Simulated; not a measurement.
# Electron–phonon scattering in Hf2Mo in the C11b ordering

Question: is the lattice of Hf2Mo in the C11b ordering stable, and if so, what are its coupling constant and resistivity?

Method: DFT PBE, scalar-relativistic, plane waves, PAW.

The structure was built from a prototype and need not be the compound's stable phase.

**1. Set-up**

The structure is tetragonal, space group I4/mmm (No. 139). Conventional cell: a = 3.430 Å, b = 3.430 Å, c = 10.290 Å, α = 90.00°, β = 90.00°, γ = 90.00°. Nearest to Mo lie 8 Hf at 2.97 Å. Hf has 4 Mo at 2.97 Å and 4 Hf at 2.97 Å nearest. Farther neighbours are not listed.

**2. Rough relaxation**

Large forces or a large pressure at the start call for a first relaxation with loose thresholds.

The input, input.yaml:

```yaml
crystal:
  lattice:
    - [3.42984, 0.0, 0.0]
    - [0.0, 3.42984, 0.0]
    - [1.71492, 1.71492, 5.14476]
  atoms:
    - { symbol: Mo, position: [0.0, 0.0, 0.0] }
    - { symbol: Hf, position: [0.66666667, 0.66666667, 0.66666667] }
    - { symbol: Hf, position: [0.33333333, 0.33333333, 0.33333333] }
kpoints:
  mp_grid: { grid: [6, 6, 6] }
hamiltonian:
  xc: pbe
scf:
  occupations: { method: gaussian, width: 0.1 }
output:
  forces: true
  stress: true
  eigenvalues: true
relax:
  adjacent_minimum: "off"
  f_tol: 0.05
  max_steps: 80
  cell: { stress_tol: 0.5 }
```

Command:

```
$ dft run input.yaml --threads 4 --pin off --max-ram 8192MiB --backend cpu --events-out ev --progress --plain --runs-dir out
```

Numbers of over 12 decimals in the logs are rounded to 6 here.

What it wrote:

```text
The last accepted step is kept in <dir> (removed where the run ends without a failure and the disk answers)
Engine: dft, aarch64-unknown-linux-gnu
Pseudopotentials: kind: paw
Pseudopotential: Mo, paw, valence charge 14, recommended cutoff 420 eV (normal), Mo.paw
Pseudopotential: Hf, paw, valence charge 26, recommended cutoff 420 eV (normal), Hf.paw
Functional definition: PBE
  parameter kappa = 0.804
  parameter beta = 0.066725
  exchange = pbe_x(kappa = kappa, mu = beta*pi^2/3)
  correlation = pbe_c(beta = beta)
Crystal: 3 atoms, lattice volume = 60.522 Å³
Basis set: ecut = 420 eV, 1185 PW (Γ), exchange–correlation on 48×48×80 points (8 copies of the dense FFT grid, shifted against one another)
Bands: 40, of which v1, the nominal top of the filled ones, is band 33 counted from 1 (32 counted from 0)
Symmetry: 16 space group operations
Space group: I4/mmm (ITA 139), of the structure as read, at distance tolerance 3.9e-5 Å
k-points: 30 of 216
Non-local potential: Mo, projectors of the file, l = 0: 3, l = 1: 2, l = 2: 2, l = 3: 1
Non-local potential: Hf, projectors of the file, l = 0: 3, l = 1: 2, l = 2: 2, l = 3: 3
PAW form: soft (Blöchl's): semilocal exchange-correlation on the pseudo side does not see the compensation charge
PAW one-centre angular grid: Mo, 590 points (default); XC on 64 Gauss nodes
PAW one-centre angular grid: Hf, 590 points (default); XC on 64 Gauss nodes
Initial density: superposition of atomic densities (neutral atoms: chi_scale 0, normalization atom), corrected by the library's trained network
Initial wavefunctions: pseudopotential atomic-orbital guess
Functional: x = pbe(κ = 0.804, μ = 0.219515), c = pbe(β = 0.066725)
SCF iter   1: F=—  HF=-36398.240509 eV  |F-HF|=—  |Δ(HF+E_count)|=         —  Δρ=5.11e-3  dr2=1.20e-2  ethr=1.77e-3  ⟨swp⟩=5.0  Hψ=3747  notcnv=0
preconditioner: auto → Kerker (q_TF=auto, 2.768 Å⁻¹)  [metal: Δε(μ)=0.017 eV  Ē_g=17.602 eV  σ=0.100 eV  W_gap=0.09  n_scr=24 (ndim 8)  ℏωp=37.0 eV  f_vac=0.000  D(μ)=6.75/eV (n_scr^D=110)]
SCF iter   2: F=—  HF=-36398.240032 eV  |F-HF|=—  |Δ(HF+E_count)|=   4.76e-4  Δρ=2.93e-3  dr2=4.25e-3  ethr=1.82e-5  ⟨swp⟩=2.0  Hψ=1606  notcnv=0
SCF iter   3: F=—  HF=-36398.239319 eV  |F-HF|=—  |Δ(HF+E_count)|=   7.13e-4  Δρ=4.79e-4  dr2=1.45e-4  ethr=6.43e-6  ⟨swp⟩=2.0  Hψ=1324  notcnv=0
SCF iter   4: F=—  HF=-36398.239326 eV  |F-HF|=—  |Δ(HF+E_count)|=   7.16e-6  Δρ=2.15e-4  dr2=2.32e-5  ethr=2.20e-7  ⟨swp⟩=2.0  Hψ=2146  notcnv=0
SCF iter   5: F=—  HF=-36398.239280 eV  |F-HF|=—  |Δ(HF+E_count)|=   4.65e-5  Δρ=7.79e-5  dr2=1.79e-6  ethr=3.51e-8  ⟨swp⟩=2.2  Hψ=2157  notcnv=0
SCF iter   6: F=—  HF=-36398.239270 eV  |F-HF|=—  |Δ(HF+E_count)|=   1.00e-5  Δρ=2.11e-5  dr2=1.50e-7  ethr=2.72e-9  ⟨swp⟩=2.0  Hψ=1823  notcnv=0
SCF iter   7: F=-36398.239270 eV  HF=-36398.239270 eV  |F-HF|=3.59e-9  |Δ(HF+E_count)|=   2.30e-8  Δρ=3.65e-6  dr2=9.34e-9  ethr=1.52e-10  ⟨swp⟩=8.1  Hψ=5026  notcnv=0
SCF 1 converged in 7 iterations: F = -36398.239270 eV  dr2 = 9.34e-9
  greatest PAW one-centre occupation: 0.998 electrons in one spin orbital (limit 2), on the Hf atom at site 2 (counted from 0), in its partial waves of l = 0
relax step   1: F+E_penalty+E_count = -36398.23926962 eV  Δ(F+E_penalty+E_count) = +0.000e0 eV  max|allowed force component| = 2.410e0 eV/Å  Δτ_max = 0.0000 Å  P = -4.302 GPa  Ω = 60.522 Å³  (7 SCF iters, dr2 threshold 1.00e-7 eV, accepted)
Crystal: 3 atoms, lattice volume = 58.816 Å³
Basis set: ecut = 420 eV, 1169 PW (Γ), exchange–correlation on 48×48×80 points (8 copies of the dense FFT grid, shifted against one another)
Initial density: handed on by an earlier stage of this run
Initial wavefunctions: those handed on with the density
SCF iter   1: F=—  HF=-36399.311877 eV  |F-HF|=—  |Δ(HF+E_count)|=         —  Δρ=4.76e-2  dr2=5.34e0  ethr=3.10e-3  ⟨swp⟩=7.9  Hψ=4423  notcnv=0
preconditioner: auto → Kerker (q_TF=auto, 2.781 Å⁻¹)  [metal: Δε(μ)=0.020 eV  Ē_g=17.757 eV  σ=0.100 eV  W_gap=0.11  n_scr=24 (ndim 8)  ℏωp=37.5 eV  f_vac=0.000  D(μ)=4.82/eV (n_scr^D=54)]
SCF iter   2: F=—  HF=-36398.888354 eV  |F-HF|=—  |Δ(HF+E_count)|=   4.24e-1  Δρ=2.27e-2  dr2=1.43e0  ethr=3.10e-3  ⟨swp⟩=2.0  Hψ=1591  notcnv=0  defer=47
SCF iter   3: F=—  HF=-36398.719187 eV  |F-HF|=—  |Δ(HF+E_count)|=   1.69e-1  Δρ=4.78e-3  dr2=2.19e-2  ethr=2.16e-3  ⟨swp⟩=2.2  Hψ=1491  notcnv=0  defer=47
SCF iter   4: F=—  HF=-36398.716834 eV  |F-HF|=—  |Δ(HF+E_count)|=   2.35e-3  Δρ=1.99e-3  dr2=3.35e-3  ethr=3.33e-5  ⟨swp⟩=2.1  Hψ=2298  notcnv=0  defer=46
SCF iter   5: F=—  HF=-36398.713038 eV  |F-HF|=—  |Δ(HF+E_count)|=   3.80e-3  Δρ=8.16e-4  dr2=1.05e-3  ethr=5.07e-6  ⟨swp⟩=2.0  Hψ=2139  notcnv=0  defer=46
SCF iter   6: F=—  HF=-36398.712826 eV  |F-HF|=—  |Δ(HF+E_count)|=   2.12e-4  Δρ=2.64e-4  dr2=7.32e-5  ethr=1.60e-6  ⟨swp⟩=2.0  Hψ=1760  notcnv=0  defer=46
SCF iter   7: F=—  HF=-36398.712833 eV  |F-HF|=—  |Δ(HF+E_count)|=   7.37e-6  Δρ=6.21e-5  dr2=2.47e-6  ethr=1.11e-7  ⟨swp⟩=1.9  Hψ=1281  notcnv=0  defer=46
SCF iter   8: F=—  HF=-36398.712833 eV  |F-HF|=—  |Δ(HF+E_count)|=   4.69e-7  Δρ=1.83e-5  dr2=4.13e-7  ethr=4.55e-10  ⟨swp⟩=10.4  Hψ=5698  notcnv=0
SCF iter   9: F=-36398.712833 eV  HF=-36398.712833 eV  |F-HF|=1.04e-8  |Δ(HF+E_count)|=   4.07e-8  Δρ=4.00e-6  dr2=1.35e-8  ethr=4.55e-10  ⟨swp⟩=4.0  Hψ=4124  notcnv=0
SCF 2 converged in 9 iterations: F = -36398.712833 eV  dr2 = 1.35e-8
relax step   2: F+E_penalty+E_count = -36398.71283283 eV  Δ(F+E_penalty+E_count) = -4.736e-1 eV  max|allowed force component| = 4.117e-1 eV/Å  Δτ_max = 0.1950 Å  P = +2.862 GPa  Ω = 58.816 Å³  energy of the carried Pulay correction = +4.219e-4 eV  (9 SCF iters, dr2 threshold 3.00e-7 eV, accepted)
Crystal: 3 atoms, lattice volume = 60.327 Å³
iter 1 solved again at ethr=1.38e-5 eV; its pass at ethr=3.10e-3 eV (dr2=9.09e-3 eV) is discarded
SCF iter   1: F=—  HF=-36398.741442 eV  |F-HF|=—  |Δ(HF+E_count)|=         —  Δρ=3.30e-3  dr2=9.16e-3  ethr=1.38e-5  ⟨swp⟩=1.3  Hψ=6335  notcnv=0
preconditioner: auto → Kerker (q_TF=auto, 2.769 Å⁻¹)  [metal: Δε(μ)=0.015 eV  Ē_g=17.759 eV  σ=0.100 eV  W_gap=0.09  n_scr=24 (ndim 8)  ℏωp=37.0 eV  f_vac=0.000  D(μ)=4.29/eV (n_scr^D=48)]
SCF iter   2: F=—  HF=-36398.740371 eV  |F-HF|=—  |Δ(HF+E_count)|=   1.07e-3  Δρ=2.01e-3  dr2=3.62e-3  ethr=1.38e-5  ⟨swp⟩=1.0  Hψ=1201  notcnv=0
SCF iter   3: F=—  HF=-36398.739668 eV  |F-HF|=—  |Δ(HF+E_count)|=   7.03e-4  Δρ=2.78e-4  dr2=7.85e-5  ethr=5.48e-6  ⟨swp⟩=2.0  Hψ=1464  notcnv=0
SCF iter   4: F=—  HF=-36398.739665 eV  |F-HF|=—  |Δ(HF+E_count)|=   3.22e-6  Δρ=1.50e-4  dr2=1.47e-5  ethr=1.19e-7  ⟨swp⟩=2.0  Hψ=2007  notcnv=0
SCF iter   5: F=—  HF=-36398.739640 eV  |F-HF|=—  |Δ(HF+E_count)|=   2.45e-5  Δρ=6.61e-5  dr2=1.34e-6  ethr=2.23e-8  ⟨swp⟩=2.0  Hψ=2187  notcnv=0
SCF iter   6: F=-36398.739641 eV  HF=-36398.739641 eV  |F-HF|=5.10e-8  |Δ(HF+E_count)|=   4.09e-7  Δρ=1.38e-5  dr2=9.27e-8  ethr=4.55e-10  ⟨swp⟩=7.0  Hψ=5858  notcnv=0
SCF 3 converged in 6 iterations: F = -36398.739641 eV  dr2 = 9.27e-8
relax step   3: F+E_penalty+E_count = -36398.73964083 eV  Δ(F+E_penalty+E_count) = -2.681e-2 eV  max|allowed force component| = 1.543e-1 eV/Å  Δτ_max = 0.0123 Å  P = -1.056 GPa  Ω = 60.327 Å³  energy of the carried Pulay correction = +4.764e-5 eV  (6 SCF iters, dr2 threshold 3.00e-7 eV, accepted)
[...]
relax step   4: F+E_penalty+E_count = -36398.74201524 eV  Δ(F+E_penalty+E_count) = -2.374e-3 eV  max|allowed force component| = 2.926e-3 eV/Å  Δτ_max = 0.0065 Å  P = -0.009 GPa  Ω = 59.954 Å³  energy of the carried Pulay correction = +1.392e-4 eV  (6 SCF iters, dr2 threshold 3.00e-7 eV, accepted)
Initial wavefunctions: pseudopotential atomic-orbital guess (no wavefunctions were taken with the density)
iter 1 solved again at ethr=1.26e-8 eV; its pass at ethr=3.10e-3 eV (dr2=8.34e-6 eV) is discarded
SCF iter   1: F=—  HF=-36398.741843 eV  |F-HF|=—  |Δ(HF+E_count)|=         —  Δρ=3.40e-5  dr2=6.31e-8  ethr=1.26e-8  ⟨swp⟩=3.5  Hψ=7403  notcnv=0
preconditioner: auto → Kerker (q_TF=auto, 2.772 Å⁻¹)  [metal: Δε(μ)=0.024 eV  Ē_g=17.772 eV  σ=0.100 eV  W_gap=0.13  n_scr=24 (ndim 8)  ℏωp=37.1 eV  f_vac=0.000  D(μ)=4.41/eV (n_scr^D=50)]
SCF iter   2: F=—  HF=-36398.741852 eV  |F-HF|=—  |Δ(HF+E_count)|=   8.52e-6  Δρ=1.94e-5  dr2=4.37e-8  ethr=9.55e-11  ⟨swp⟩=2.3  Hψ=2255  notcnv=0
SCF iter   3: F=—  HF=-36398.741852 eV  |F-HF|=—  |Δ(HF+E_count)|=   1.52e-7  Δρ=1.07e-5  dr2=1.16e-8  ethr=6.62e-11  ⟨swp⟩=2.5  Hψ=2250  notcnv=0
iter 4 did not close the SCF: its close was put off for the readings that it lacked (scf_convergence_deferred on its scf_iter line)
SCF iter   4: F=-36398.741852 eV  HF=-36398.741852 eV  |F-HF|=1.32e-8  |Δ(HF+E_count)|=   5.83e-8  Δρ=4.64e-6  dr2=2.29e-9  ethr=1.75e-11  ⟨swp⟩=2.3  Hψ=2196  notcnv=0
iter 5 did not close the SCF: its close was put off for the readings that it lacked (scf_convergence_deferred on its scf_iter line)
SCF iter   5: F=-36398.741852 eV  HF=-36398.741852 eV  |F-HF|=6.84e-10  |Δ(HF+E_count)|=   1.29e-8  Δρ=1.12e-6  dr2=1.86e-10  ethr=3.48e-12  ⟨swp⟩=2.9  Hψ=2200  notcnv=0
SCF iter   6: F=-36398.741852 eV  HF=-36398.741852 eV  |F-HF|=7.28e-12  |Δ(HF+E_count)|=  7.20e-10  Δρ=1.49e-7  dr2=5.94e-12  ethr=1.00e-12  ⟨swp⟩=2.8  Hψ=3745  notcnv=0
SCF 5 converged in 6 iterations: F = -36398.741852 eV  dr2 = 5.94e-12
relax step   5: F+E_penalty+E_count = -36398.74185191 eV  Δ(F+E_penalty+E_count) = +1.633e-4 eV  max|allowed force component| = 3.144e-3 eV/Å  Δτ_max = 0.0000 Å  P = -0.002 GPa  Ω = 59.954 Å³  stress off target by 1.47e-1 GPa  SCF on the basis re-selected at this cell (its energy is not comparable with the rows above)  (6 SCF iters)
basis re-selected at this cell: Δ(F+E_penalty+E_count) = +1.633e-4 eV, ΔP = +0.008 GPa vs the last step (what re-selecting the basis moved, of the pressure what is left beyond the Pulay correction that the steps carried, after the strain that the cell walked since its last selection, with what the two solves' SCF thresholds leave and, on support functions, any second-order correction that the steps lacked; it is no m [...]
SCF converged after 6 iterations
Free energy (F): -36398.741852 eV
Harris-Foulkes:  -36398.741852 eV  (|F-HF|=7.28e-12)
Internal energy: -36398.719793 eV  (E = F + TS)
E sigma→0 (E₀):  -36398.730822 eV
Entropy (-TS):   -0.022059 eV (-7.353 meV/atom)
Fermi energy:    19.837621 eV
--- Per-component energies (eV) ---
  E_band       = 35.652289
  E_kinetic    = 1291.585183
  E_local      = -11080.348168  (includes V_loc(G=0)·N_el)
  E_nonlocal   = -2343.765552
  E_hartree    = 5116.117466
  E_xc         = -784.094145
  E_vxc        = -761.910806  (∫ρ·V_xc dr)
  E_paw        = -17058.037057  (= ΣΔE_a)
  E_vpaw       = 2697.856661  (= ΣTr[D̂ρ^β])
  E_aug_tail   = 0.000054  (compensation charges beyond the density's cutoff)
  E_ewald      = -11540.177574
  E_smearing   = -0.022059  (= −TS)
  E_closure    = -0.000000  (closes the sum)
  Σ components = -36398.741852   (vs F -36398.741852, Δ=0.00e0)
--- Forces (eV/Å), atoms counted from 1 ---
  atom   1  Mo     0.00000000     0.00000000     0.00000000
  atom   2  Hf     0.00000000     0.00000000    -0.00314404
  atom   3  Hf     0.00000000     0.00000000     0.00314404
  max |Σ_I F_I| component: 8.67e-19 eV/Å
--- Stress (GPa, compression-positive) ---
       -0.075934       0.000000       0.000000
        0.000000      -0.075934       0.000000
        0.000000       0.000000       0.147030
  P = ⅓ Tr σ = -0.0016 GPa (-0.016 kbar)
--- Band table (eV; the first three rows and the last of 30) ---
  k-point 0: bands = [... 29 lower, 17.5695, 18.8298, 20.0621, 20.1932, 20.1932, 22.6482, 22.6630, 22.6630, ... 3 higher]
  k-point 1: bands = [... 29 lower, 17.2728, 19.2088, 20.1024, 20.1675, 20.1675, 21.8867, 21.8867, 23.0412, ... 3 higher]
  k-point 2: bands = [... 29 lower, 16.9121, 20.0710, 20.1170, 20.1170, 20.1895, 21.3668, 21.3668, 22.3176, ... 3 higher]
  k-point 29: bands = [... 29 lower, 18.5928, 18.7472, 18.8731, 19.1526, 20.5182, 21.1788, 22.3354, 22.3455, ... 3 higher]
--- Relaxed structure (4 steps of the walk, 4 accepted, 1 SCFs on fresh bases) ---
  F+E_penalty+E_count = -36398.74185191 eV   max|allowed force component| = 3.144e-3 eV/Å   (the final SCF, on the basis selected at the relaxed cell)
  cell:  # Å, volume = 59.9537 Å³
    - [3.395292, 0, 0.0]
    - [0, 3.395292, 0.0]
    - [1.697646, 1.697646, 5.200697]
  atoms:
    - { symbol: Mo, position: [0, 0, -1.1239419499819926e-19] }
    - { symbol: Hf, position: [0.648284, 0.648284, 0.703433] }
    - { symbol: Hf, position: [0.351716, 0.351716, 0.296567] }
```

The job ended after 6.5 s (4 threads of Arm Neoverse V1, shared host; peak memory 0.42 GiB).

Relaxation path:

```tsv
step	energy less that of the first step (eV)	largest force component (eV/Å)	pressure (GPa)	volume (Å³)
1	0.0000	2.4098	-4.30	60.52
2	-0.4736	0.4117	2.86	58.82
3	-0.5004	0.1543	-1.06	60.33
4	-0.5027	0.0029	-0.01	59.95
5*	-0.5026	0.0031	0.00	59.95
```

Relaxation steps marked * repeat the geometry before them on a plane-wave basis chosen anew for their cell, so energy and pressure can jump there.

Forces are held to the 16 operations that the run works with; a distortion that breaks them can't arise in this run.

```tsv
conventional cell, symmetrised	before	after	change
a (Å)	3.430	3.395	-1.0 %
b (Å)	3.430	3.395	-1.0 %
c (Å)	10.290	10.401	+1.1 %
volume (Å³/atom)	20.17	19.98	-0.9 %
```

The atoms that moved most (Å, as changes of fractional coordinates times the final cell):

```tsv
atom	dx	dy	dz	length
Hf3	0.000	0.000	-0.191	0.191
Hf2	0.000	0.000	0.191	0.191
```

Final coordinates:

```xyz
3
Lattice="3.3953 0.0000 0.0000 0.0000 3.3953 0.0000 1.6976 1.6976 5.2007" Properties=species:S:1:pos:R:3 pbc="T T T"
Mo    0.0000    0.0000    0.0000
Hf    3.3953    3.3953    3.6583
Hf    1.6976    1.6976    1.5424
```

This step gave:

```
pressure          : -0.001613 GPa
volume per atom   : 19.98 Å³
metallic on mesh  : yes
gap on the k-mesh : 0 eV
```

The largest force is now 0.0031 eV/Å and the largest stress component 0.15 GPa.

**3. Relaxation**

Lattice constant and positions set the bands and the force constants, so the cell is relaxed first.

input.yaml, the sections that differ from step 2:

```yaml
crystal:
  lattice:
    - [3.395291514, 0.0, 0.0]
    - [0.0, 3.395291514, 0.0]
    - [1.697645757, 1.697645757, 5.2006974863]
  atoms:
    - { symbol: Mo, position: [0.0, 0.0, 0.0] }
    - { symbol: Hf, position: [0.6482835539, 0.6482835539, 0.7034328922] }
    - { symbol: Hf, position: [0.3517164461, 0.3517164461, 0.2965671078] }
kpoints:
  mp_grid: { grid: [10, 10, 10] }
relax:
  adjacent_minimum: "off"
  f_tol: 0.005
  max_steps: 80
  cell: { stress_tol: 0.05 }
# hamiltonian, scf, output: as in step 2
```

What it wrote:

```text
[the first part of the log is left out]
  E_vxc        = -761.973126  (∫ρ·V_xc dr)
  E_paw        = -17058.043035  (= ΣΔE_a)
  E_vpaw       = 2697.832882  (= ΣTr[D̂ρ^β])
  E_aug_tail   = 0.000053  (compensation charges beyond the density's cutoff)
  E_ewald      = -11542.399761
  E_smearing   = -0.021053  (= −TS)
  E_closure    = -0.000000  (closes the sum)
  Σ components = -36398.753487   (vs F -36398.753487, Δ=0.00e0)
--- Forces (eV/Å), atoms counted from 1 ---
  atom   1  Mo     0.00000000     0.00000000     0.00000000
[...]
0.000000      -0.010847       0.000000
        0.000000       0.000000      -0.017758
  P = ⅓ Tr σ = -0.0132 GPa (-0.132 kbar)
--- Band table (eV; the first three rows and the last of 102) ---
[...]
--- Relaxed structure (3 steps of the walk, 3 accepted, 1 SCFs on fresh bases) ---
[...]
cell:  # Å, volume = 59.9237 Å³
    - [3.387639, 0, 0.0]
    - [0, 3.387639, 0.0]
    - [1.693820, 1.693820, 5.221606]
  atoms:
    - { symbol: Mo, position: [0, 0, 0.0] }
    - { symbol: Hf, position: [0.648163, 0.648163, 0.703674] }
    - { symbol: Hf, position: [0.351837, 0.351837, 0.296326] }
```

Run time: 14 s. Hardware: 4 threads; peak memory 0.52 GiB.

The steps of the relaxation:

```tsv
step	energy less that of the first step (eV)	largest force component (eV/Å)	pressure (GPa)	volume (Å³)
1	0.0000	0.0013	-0.15	59.95
2	-0.0002	0.0142	0.33	59.75
3	-0.0004	0.0011	-0.01	59.92
4	-0.0004	0.0011	-0.01	59.92
```

The log counts 1 steps on a newly chosen plane-wave basis, not all of them marked here; energy and pressure can jump at such steps.

```tsv
conventional cell, symmetrised	before	after	change
a (Å)	3.395	3.388	-0.2 %
b (Å)	3.395	3.388	-0.2 %
c (Å)	10.401	10.443	+0.4 %
volume (Å³/atom)	19.98	19.97	-0.1 %
```

The relaxed structure:

```cif
data_structure
_symmetry_space_group_name_H-M 'P 1'
_symmetry_Int_Tables_number 1
_cell_length_a 3.3876
_cell_length_b 3.3876
_cell_length_c 5.7448
_cell_angle_alpha 72.852
_cell_angle_beta 72.852
_cell_angle_gamma 90.000
_cell_volume 59.92
loop_
_atom_site_label
_atom_site_type_symbol
_atom_site_fract_x
_atom_site_fract_y
_atom_site_fract_z
_atom_site_occupancy
Mo1 Mo 0.00000 0.00000 0.00000 1
Hf2 Hf 0.64816 0.64816 0.70367 1
Hf3 Hf 0.35184 0.35184 0.29633 1
```

This step gave:

```yaml
pressure: -0.01315 GPa
volume_per_atom: 19.97 Å³
```

The largest force is now 0.0011 eV/Å and the largest stress component 0.018 GPa.

**4. Relaxing tightly for phonons**

Phonons are second derivatives about the minimum, so the remaining forces must be small: the thresholds are tightened.

The input, input.yaml:

```yaml
crystal:
  lattice:
    - [3.3876391435, 0.0, 0.0]
    - [0.0, 3.3876391435, 0.0]
    - [1.6938195717, 1.6938195717, 5.2216057787]
  atoms:
    - { symbol: Mo, position: [0.0, 0.0, 0.0] }
    - { symbol: Hf, position: [0.6481630677, 0.6481630677, 0.7036738647] }
    - { symbol: Hf, position: [0.3518369323, 0.3518369323, 0.2963261353] }
kpoints:
  mp_grid: { grid: [8, 8, 8] }
hamiltonian:
  xc: pbe
scf:
  occupations: { method: methfessel_paxton, width: 0.2 }
output:
  forces: true
  stress: true
  eigenvalues: true
relax:
  adjacent_minimum: "off"
  f_tol: 0.001
  max_steps: 60
  cell: { stress_tol: 0.01 }
```

What it wrote:

```text
[the first part of the log is left out]
  E_vxc        = -762.096468  (∫ρ·V_xc dr)
  E_paw        = -17058.070012  (= ΣΔE_a)
  E_vpaw       = 2697.773466  (= ΣTr[D̂ρ^β])
  E_aug_tail   = 0.000052  (compensation charges beyond the density's cutoff)
  E_ewald      = -11550.485558
  E_smearing   = 0.002141  (= −TS)
  E_closure    = 0.000000  (closes the sum)
  Σ components = -36398.750438   (vs F -36398.750438, Δ=0.00e0)
--- Forces (eV/Å), atoms counted from 1 ---
  atom   1  Mo     0.00000000    -0.00000000     0.00000000
[...]
-0.000000      -0.000000      -0.000501
  P = ⅓ Tr σ = -0.0008 GPa (-0.008 kbar)
--- Band table (eV; the first three rows and the last of 59) ---
[...]
--- Relaxed structure (4 steps of the walk, 3 accepted, 1 SCFs on fresh bases) ---
[...]
cell:  # Å, volume = 59.8045 Å³
    - [3.382988, 5.584336840587692e-19, 1.6197057591883436e-11]
    - [5.584336840575675e-19, 3.382988, 1.6197057842328846e-11]
    - [1.691494, 1.691494, 5.225561]
  atoms:
    - { symbol: Mo, position: [0, 0, 0] }
    - { symbol: Hf, position: [0.648254, 0.648254, 0.703493] }
    - { symbol: Hf, position: [0.351746, 0.351746, 0.296507] }
```

Elapsed: 11 s, on 4 threads; peak memory 0.47 GiB; 43 s of CPU time.

The steps of the relaxation:

```tsv
step	energy less that of the first step (eV)	largest force component (eV/Å)	pressure (GPa)	volume (Å³)
1	0.0000	0.0092	-0.25	59.92
2	0.0004	0.0382	0.54	59.51
3	-0.0002	0.0017	0.00	59.80
4	-0.0002	0.0002	0.00	59.80
5	-0.0002	0.0002	0.00	59.80
```

The log counts 1 steps on a newly chosen plane-wave basis, not all of them marked here; energy and pressure can jump at such steps. Relaxation step 2 was tried and not accepted.

```tsv
conventional cell, symmetrised	before	after	change
a (Å)	3.388	3.383	-0.1 %
b (Å)	3.388	3.383	-0.1 %
c (Å)	10.443	10.451	+0.1 %
volume (Å³/atom)	19.97	19.93	-0.2 %
```

The relaxed structure:

```xyz
3
Lattice="3.3830 0.0000 0.0000 0.0000 3.3830 0.0000 1.6915 1.6915 5.2256" Properties=species:S:1:pos:R:3 pbc="T T T"
Mo    0.0000    0.0000    0.0000
Hf    3.3830    3.3830    3.6761
Hf    1.6915    1.6915    1.5494
```

This step gave:

```
pressure        : -7.95e-4 GPa
volume per atom : 19.93 Å³
```

The largest force is now 1.6e-4 eV/Å and the largest stress component 9.4e-4 GPa, small enough for phonons.

(Continued in part 2 of 4.)

[Logs are printed without paths, hosts, clocks, repeated set-up lines and the standing remarks that a program may print on its own settings, such as how far it seeks lower states.]

[Hosts, paths, dates, database ids (printed as entryN), source tags and the programs' standing remarks are cut or masked in the printed files.]
